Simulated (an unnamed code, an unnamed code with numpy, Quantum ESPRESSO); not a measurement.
# GeCl2 (invented, fluorite type): band edges in two programs, part 4 of 4

Wanted: the same band-edge quantities of GeCl2 (invented, fluorite type) from two programs at one cell.

Quantum ESPRESSO 7.5 and the unnamed code; DFT LDA, scalar-relativistic, plane waves, PseudoDojo norm-conserving pseudopotentials.

So far. Step 7 (Zone-centre phonons and dielectric response, Quantum …): The ε∞ is isotropic, 6.37. Mean Born charge (rows field, columns displacement), before the sum rule: Ge1 4.07, Cl2 -2.04 e. Step 8 (Modes, infrared intensities and the static constant …): The highest mode in this list at Γ, 208.3 cm⁻¹, is mostly motion of Cl (100 % of the kinetic energy). 3 modes are imaginary, down to 29.6i cm⁻¹: the energy falls along them.

**9. Bands over the whole zone, the unnamed code**

This step: DFT LDA, scalar-relativistic, plane waves, PseudoDojo norm-conserving pseudopotentials (unnamed code).

Contents of input.yaml:

```yaml
crystal:
  lattice:
    - [0.0, 3.197587237, 3.197587237]
    - [3.197587237, 0.0, 3.197587237]
    - [3.197587237, 3.197587237, 0.0]
  atoms:
    - { symbol: Ge, position: [0.0, 0.0, 0.0] }
    - { symbol: Cl, position: [0.25, 0.25, 0.25] }
    - { symbol: Cl, position: [0.75, 0.75, 0.75] }
kpoints:
  mp_grid: { grid: [6, 6, 6] }
  band_path:
    path:
      - [[0.0, 0.0, 0.0], [0.5, 0.0, 0.5], [0.625, 0.25, 0.625]]
      - [[0.375, 0.375, 0.75], [0.0, 0.0, 0.0], [0.5, 0.5, 0.5], [0.5, 0.25, 0.75], [0.5, 0.0, 0.5]]
    npoints: 8
hamiltonian:
  xc: lda
  pseudopotentials: { kind: nc, accuracy: standard }
scf:
  occupations: { method: gaussian, width: 0.01 }
  n_extra_bands: 9
output:
  eigenvalues: true
  boltztrap: { nscf_kmesh: [16, 16, 16] }
basis:
  ecutwfc: 1061.24
checkpoint:
  read: start.run
  write: ck
  compress: false
  write_wavefunctions: false
  write_every: 100000
```

Run with:

```
dft run input.yaml --threads 4 --pin off --max-ram 9216MiB --backend cpu --events-out ev --progress --plain --runs-dir out
```

Log:

```text
Warning: basis.ecutwfc = 1061.24 eV is below the records' recommended 1061.244064 eV, and the density's cutoff is lower with it unless basis.ecutrho_ratio is high enough to keep the records' density cutoff: compare with a run at a higher cutoff
scf.n_extra_bands = 9 over 14 filled bands (N_el = 28.0): the run solves 23 bands
Engine: dft, aarch64-unknown-linux-gnu
Pseudopotentials: kind: nc
[...]
--- Band table (eV; the first three rows and the last of 16) ---
  k-point 0: bands = [... 10 lower, 1.9804, 3.3890, 3.3890, 3.3890, 7.6385, 7.6385, 7.6385, 12.8216, ... 5 higher]
  k-point 1: bands = [... 10 lower, 1.9458, 3.2295, 3.2295, 4.2029, 7.9124, 7.9772, 7.9772, 13.3036, ... 5 higher]
  k-point 2: bands = [... 10 lower, 1.9170, 2.8888, 2.8888, 4.9050, 8.7984, 8.7984, 9.1561, 13.9563, ... 5 higher]
  k-point 15: bands = [... 10 lower, 3.0571, 4.0609, 4.4559, 4.6709, 8.9433, 9.7240, 10.0532, 12.7652, ... 5 higher]
[key lines of the parts left out:]
SCF converged after 2 iterations
Free energy (F): -3322.686817 eV
Fermi energy:    6.242525 eV
```

The job ended after 6.8 s (4 threads of Arm Neoverse V1, shared host; peak memory 0.64 GiB).

Numbers from this step:

| Quantity | Value |
| --- | --- |
| free energy | -3322.6868 eV |
| energy per atom | -1107.5623 eV |
| gap on the ground-state mesh | 2.263 eV |
| direct gap on the ground-state mesh | 3.184 eV |

Electronic bands along the path, in eV, zero at the Fermi level of the run; v1 is the highest filled band, c1 the lowest empty one:

```
    point     v4     v3     v2     v1    c1    c2    c3    c4
        Γ  -4.26  -2.85  -2.85  -2.85  1.40  1.40  1.40  6.58
  halfway  -3.03  -2.53  -2.30  -2.30  1.13  2.86  2.86  7.32
        X  -2.66  -1.87  -1.87  -1.47  1.71  4.22  4.22  6.06
  halfway  -2.48  -2.20  -2.00  -1.50  2.09  3.96  4.09  6.20
        U  -2.87  -2.34  -2.07  -1.60  2.86  3.57  3.72  6.15
jump to K  -2.87  -2.34  -2.07  -1.60  2.86  3.57  3.72  6.15
  halfway  -3.95  -3.67  -2.22  -1.73  2.12  2.27  2.95  7.04
        Γ  -4.26  -2.85  -2.85  -2.85  1.40  1.40  1.40  6.58
  halfway  -4.32  -3.18  -3.18  -1.61  2.12  2.12  2.18  7.56
        L  -4.29  -3.54  -3.54  -1.13  3.08  3.08  3.87  7.22
  halfway  -4.22  -2.56  -2.30  -1.55  3.21  3.22  3.64  6.24
        W  -4.13  -2.02  -1.73  -1.64  3.26  3.33  3.33  6.65
  halfway  -2.71  -2.34  -1.82  -1.53  2.36  3.71  3.99  6.38
        X  -2.66  -1.87  -1.87  -1.47  1.71  4.22  4.22  6.06
```

The electronic bands as a text plot (rows in eV, shown from -6.0 to 6.0 only):

```
    5.7 |                  +
    5.2 |
    4.7 |
    4.2 |          ++++++                                    ++++
    3.7 |         +    ++++ ++                  ++++++++   ++++
    3.2 |       ++         +++++               ++++++++++++++
    2.7 |     ++         ++ +++++            +++            +
    2.2 |    +         ++       +++         +++              ++
    1.7 | +++      ++++          +++++   +++                   ++
    1.2 |++++++++++                  ++++
    0.7 |
    0.2 |
   -0.3 |
   -0.8 |
   -1.2 |            **                      *********         **
   -1.7 |         *****************        **         ***********
   -2.2 |    ******    ****   *******    **           *** ******
   -2.7 |**************  ***       ********          **      * **
   -3.2 |     **           *****   **      *****  ***       *
   -3.7 |  ***              **  ***             **         *
   -4.2 |**                   ******************************
   -4.7 |  ***              **  *****               *       *
   -5.2 |     ****       *******                     **      **
   -5.7 |         *********                            **********
         Γ           X  U|K            Γ         L        W     X
```

On this path the gap is indirect, 2.24 eV, with the valence top at L and the conduction bottom between Γ and X. The least direct gap is 3.18 eV.

**10. Effective masses, the unnamed code**

input.yaml, the sections that differ from step 9:

```yaml
kpoints:
  mp_grid: { grid: [6, 6, 6] }
output:
  eigenvalues: true
  eigenstates:
    kpoints:
      - [0.0, 0.210419849, 0.210419849]
      - [0.0, 0.214491144, 0.214491144]
      - [0.004071295, 0.210419849, 0.214491144]
      - [0.004071295, 0.214491144, 0.210419849]
      - [0.00287884, 0.213298689, 0.216177529]
      - [-0.00287884, 0.213298689, 0.210419849]
      - [0.00287884, 0.216177529, 0.213298689]
      - [-0.00287884, 0.210419849, 0.213298689]
      [... 151 more points cut here ...]
# crystal, hamiltonian, scf, basis, checkpoint: as in step 9
```

Log:

```text
[...]
Crystal: 3 atoms, lattice volume = 65.388 Å³
Basis set: ecut = 1061.24 eV, 5065 PW (Γ)
Bands: 23, of which v1, the nominal top of the filled ones, is band 14 counted from 1 (13 counted from 0)
Symmetry: 48 space group operations
[...]
k-points: 16 of 216
[...]
--- Band table (eV; the first three rows and the last of 16) ---
  k-point 0: bands = [... 10 lower, 1.9804, 3.3890, 3.3890, 3.3890, 7.6385, 7.6385, 7.6385, 12.8216, ... 5 higher]
  k-point 1: bands = [... 10 lower, 1.9458, 3.2295, 3.2295, 4.2029, 7.9124, 7.9772, 7.9772, 13.3036, ... 5 higher]
  k-point 2: bands = [... 10 lower, 1.9170, 2.8888, 2.8888, 4.9050, 8.7984, 8.7984, 9.1561, 13.9563, ... 5 higher]
  k-point 15: bands = [... 10 lower, 3.0571, 4.0609, 4.4559, 4.6709, 8.9433, 9.7240, 10.0532, 12.7652, ... 5 higher]
[key lines of the parts left out:]
SCF converged after 2 iterations
Free energy (F): -3322.686817 eV
Fermi energy:    6.242525 eV
```

Wall time 6.5 s (4 threads); peak memory 0.68 GiB.

Principal masses from central differences at 0.008 and 0.03 1/Å; none where several bands meet, where no mass tensor could be fitted or where the gap at the point is too small for a parabola. Band extrema:

```csv
band,point,k1,k2,k3,valleys in the zone,degeneracy,E - E_VBM (eV),direct gap there (eV),m1 (m_e),m2 (m_e),m3 (m_e),DOS mass of one valley (m_e),conductivity mass (m_e),non-parabolicity (1/eV)
conduction,Γ-X 0.42,0,0.2104,0.2104,6,1,2.234,3.514,0.335,0.335,0.927,0.47,0.426,-
valence,L,0,0,-0.5,4,1,0,4.215,0.89,0.89,1.43,1.04,1.02,-
valence,X,0,-0.5,-0.5,3,1,-0.342,3.184,0.404,3.63,3.63,1.75,0.992,-
```

Cartesian directions of the cell. Directional masses, by row:

```
      band     point  branch from the edge  offset from the edge (eV)  m along 100 (m_e)  m along 010 (m_e)  m along 001 (m_e)  m along 110 (m_e)  m along 101 (m_e)  m along 011 (m_e)  m along 111 (m_e)
conduction  Γ-X 0.42                     1                          0              0.928              0.335              0.335              0.492              0.492              0.335              0.426
   valence         L                     1                          0               1.02               1.02               1.02               1.19               0.89               0.89              0.928
   valence         X                     1                          0              0.404               3.64               3.64              0.727              0.727               3.63              0.991
```

The refined gap is 2.234 eV, 29 meV under the value on the ground-state mesh, which misses an extremum.

**11. Transport from the interpolated bands, the unnamed code**

This step: DFT LDA, scalar-relativistic, plane waves, PseudoDojo norm-conserving pseudopotentials (unnamed code with numpy post-processing).

Mean of the diagonal. Seebeck coefficient against n-type doping:

| n-type doping (cm^-3) | 300 K (μV/K) | 600 K (μV/K) | 900 K (μV/K) |
| --- | --- | --- | --- |
| 1.0e17 | -736 | -842 | -900 |
| 1.0e18 | -538 | -643 | -702 |
| 3.0e18 | -444 | -549 | -607 |
| 1.0e19 | -342 | -446 | -504 |
| 3.0e19 | -252 | -353 | -410 |
| 1.0e20 | -164 | -255 | -309 |
| 3.0e20 | -103 | -173 | -221 |
| 1.0e21 | -52.1 | -97 | -134 |

Mean of the diagonal. Table of Seebeck coefficient by p-type doping:

```
p-type doping (cm^-3)  300 K (μV/K)  600 K (μV/K)  900 K (μV/K)
               1.0e17           817           911           971
               1.0e18           619           713           773
               3.0e18           524           618           678
               1.0e19           421           515           574
               3.0e19           328           421           480
               1.0e20           230           319           378
               3.0e20           149           229           286
               1.0e21          79.1           142           193
```

Settings: bands on 16×16×16 points, 940 star functions (5 a point), sums on 99×99×99; no shift of the gap.

The thermal density-of-states mass of electrons, 1.6 mₑ, agrees with 1.6 mₑ from the curvature and the valley count.

**12. Deformation potentials, the unnamed code**

This step gave:

```
conduction volume potential             : 1.922 eV, from the deepest semicore band
valence volume potential                : -0.812 eV, from the deepest semicore band
C12                                     : 27.8 GPa
C44                                     : 4.8 GPa
Ξu of the Δ valleys                     : 3.93 eV, Herring-Vogt Xi_u of that conduction valley
volume deformation potential of the gap : 2.734 eV, dE_gap/dlnV
```

Central differences at +-0.005; hydro per unit volume strain; trig: xy = yz = xz; mean over a degenerate set; potential at the nuclei: smooth potential under a Gaussian of 0.2 Å, mean over atoms; neither reference gives absolute potentials. Deformation, by row:

```
strain        band     point  kx (Å⁻¹)  ky (Å⁻¹)  kz (Å⁻¹)  dE/d(strain), from the electrostatic potential at the nuclei (eV)  the same from the deepest semicore band (eV)  lowest branch less the mean (eV)  highest branch less the mean (eV)
 hydro  conduction  Γ-X 0.42     0.413         0         0                                                              -0.44                                         1.922                                 -                                  -
 hydro     valence         L    -0.491     0.491    -0.491                                                             -3.174                                        -0.812                                 -                                  -
    zz  conduction  Γ-X 0.42     0.413         0         0                                                             -1.759                                         0.613                                 -                                  -
    zz  conduction  Γ-X 0.42         0         0     0.413                                                              2.171                                         4.543                                 -                                  -
    zz     valence         L    -0.491     0.491    -0.491                                                             -3.182                                         -0.81                                 -                                  -
  trig  conduction  Γ-X 0.42     0.413         0         0                                                             -0.008                                        -0.041                                 -                                  -
  trig     valence         L    -0.491     0.491    -0.491                                                              0.082                                          0.05                                 -                                  -
  trig     valence         L    -0.491    -0.491    -0.491                                                             -0.253                                        -0.285                                 -                                  -
```

One per cent more volume, by uniform scaling, moves the gap of 2.23 eV by +27 meV.

**13. Zone-centre phonons and dielectric response, the unnamed code**

The force constants come from the linear response of the density to a displacement.

This step: DFT LDA, scalar-relativistic, plane waves, PseudoDojo norm-conserving pseudopotentials (unnamed code).

input.yaml, the sections that differ from step 10:

```yaml
scf:
  occupations: { method: fixed }
output:
  eigenvalues: true
phonons:
  method: dfpt
  dielectric: true
  rigid_motions: translations
# crystal, kpoints, hamiltonian, basis: as in step 10
# checkpoint: removed
```

Log:

```text
[...]
Crystal: 3 atoms, lattice volume = 65.388 Å³
Basis set: ecut = 1061.24 eV, 5065 PW (Γ), exchange–correlation on 100×100×100 points (8 copies of the dense FFT grid, shifted against one another)
Bands: 18, of which v1, the nominal top of the filled ones, is band 14 counted from 1 (13 counted from 0)
Symmetry: 48 space group operations
[...]
optical modes at Γ + LO–TO along q̂ = [1.0000, 0.0000, 0.0000]:
      ω (cm⁻¹)  modes    IR ((D/Å)²/amu)
[...]
optical modes at Γ + LO–TO along q̂ = [0.0000, 1.0000, 0.0000]:
      ω (cm⁻¹)  modes    IR ((D/Å)²/amu)
[...]
231.99      1            10.6578
  optical modes at Γ + LO–TO along q̂ = [0.0000, 0.0000, 1.0000]:
      ω (cm⁻¹)  modes    IR ((D/Å)²/amu)
        -27.99      2            21.3156
        208.41      3             0.0000
        231.99      1            10.6578
[key lines of the parts left out:]
SCF converged after 9 iterations
Free energy (F): -3322.686817 eV
Fermi energy:    5.110841 eV
```

Wall time 37 s (4 threads); peak memory 1.1 GiB; 2.4 min of CPU time.

Numbers from this step:

```yaml
vbm_k: -0.5, 0, 0
cbm_k: 0.1667, 0, 0.1667
eps_static_absent: unstable_at_gamma
point_group: m-3m
```

ε∞:

```
6.37 0.00 0.00
0.00 6.37 0.00
0.00 0.00 6.37
```

Born charge (rows field, columns displacement) (e), principal values of the symmetric part by kind of site:

```csv
atom,atoms with these values,low,middle,high,mean
Ge1,1,4.07,4.07,4.07,4.07
Cl2,2,-2.04,-2.04,-2.04,-2.04
```

In full for Ge1:

```
4.07 0.00 0.00
0.00 4.07 0.00
0.00 0.00 4.07
```

Transverse modes. Infrared lines, with heights relative to the strongest:

```
position (cm⁻¹)  label  IR intensity ((D/A)^2/amu), degenerate modes summed, relative
            -28    T1u                                                            100
            208    T2g                                                            0.0
```

The ε∞ is isotropic, 6.37. Mean Born charge (rows field, columns displacement): Ge1 4.07, Cl2 -2.04 e.

**14. Results**

| Quantity | Value |
| --- | --- |
| gap | 2.23 (Quantum ESPRESSO), 2.23 (unnamed code) eV |
| electron conductivity mass | 0.426 (Quantum ESPRESSO), 0.426 (unnamed code) mₑ |
| Seebeck, n-type 1e19 cm⁻³, 300 K | -342 (Quantum ESPRESSO), -342 (unnamed code) µV/K |
| Seebeck, p-type 1e19 cm⁻³, 300 K | 421 (Quantum ESPRESSO), 421 (unnamed code) µV/K |
| volume deformation potential of the gap | 2.73 (Quantum ESPRESSO), 2.73 (unnamed code) eV |
| pressure coefficient of the gap | -47.2 (Quantum ESPRESSO), -47.2 (unnamed code) meV/GPa |
| bulk modulus | 57.9 (Quantum ESPRESSO), 57.9 (unnamed code) GPa |
| C44 | 4.7 (Quantum ESPRESSO), 4.8 (unnamed code) GPa |
| ε∞ | 6.37 (Quantum ESPRESSO), 6.37 (unnamed code) |

The gaps differ by 0 meV. Among the quantities of the table that exceed 0.2 in their units, and the masses, the largest relative difference is in the C44 (2.1 %), and the median over these 9 is 0.0 %. Both programs use PseudoDojo norm-conserving potentials at the same cutoff, so what differs comes mostly from numerical settings: meshes, grids and thresholds, strain sizes, and the steps for the masses, which are longer in Quantum ESPRESSO away from Γ. The dielectric responses stand on different k-meshes in the two programs, which bears on ε∞ and the Born charges. Potentials of a single edge depend on each program's reference level, so only differences of edges are ranked here. The runs shown took, of CPU time, 3.2 min in the unnamed code, on shared hosts. The structure was relaxed in Quantum ESPRESSO beforehand. The strained runs behind the potentials are not shown. Semilocal functionals usually give gaps that are too small, and light masses that are too light along with them. Spin–orbit coupling is left out, which can shift and split bands of the heavier elements. The structure was built on a prototype and is not known to exist; its stability against other structures was not tested. A zone-centre mode is imaginary: this structure is unstable and would distort.

[Launcher and loader lines and one remark on files are left out of these logs.]

[Logs are printed without paths, hosts, clocks, repeated set-up lines and the standing remarks that a program may print on its own settings, such as how far it seeks lower states.]

[Hosts, paths, dates, database ids (printed as entryN), source tags and the programs' standing remarks are cut or masked in the printed files.]
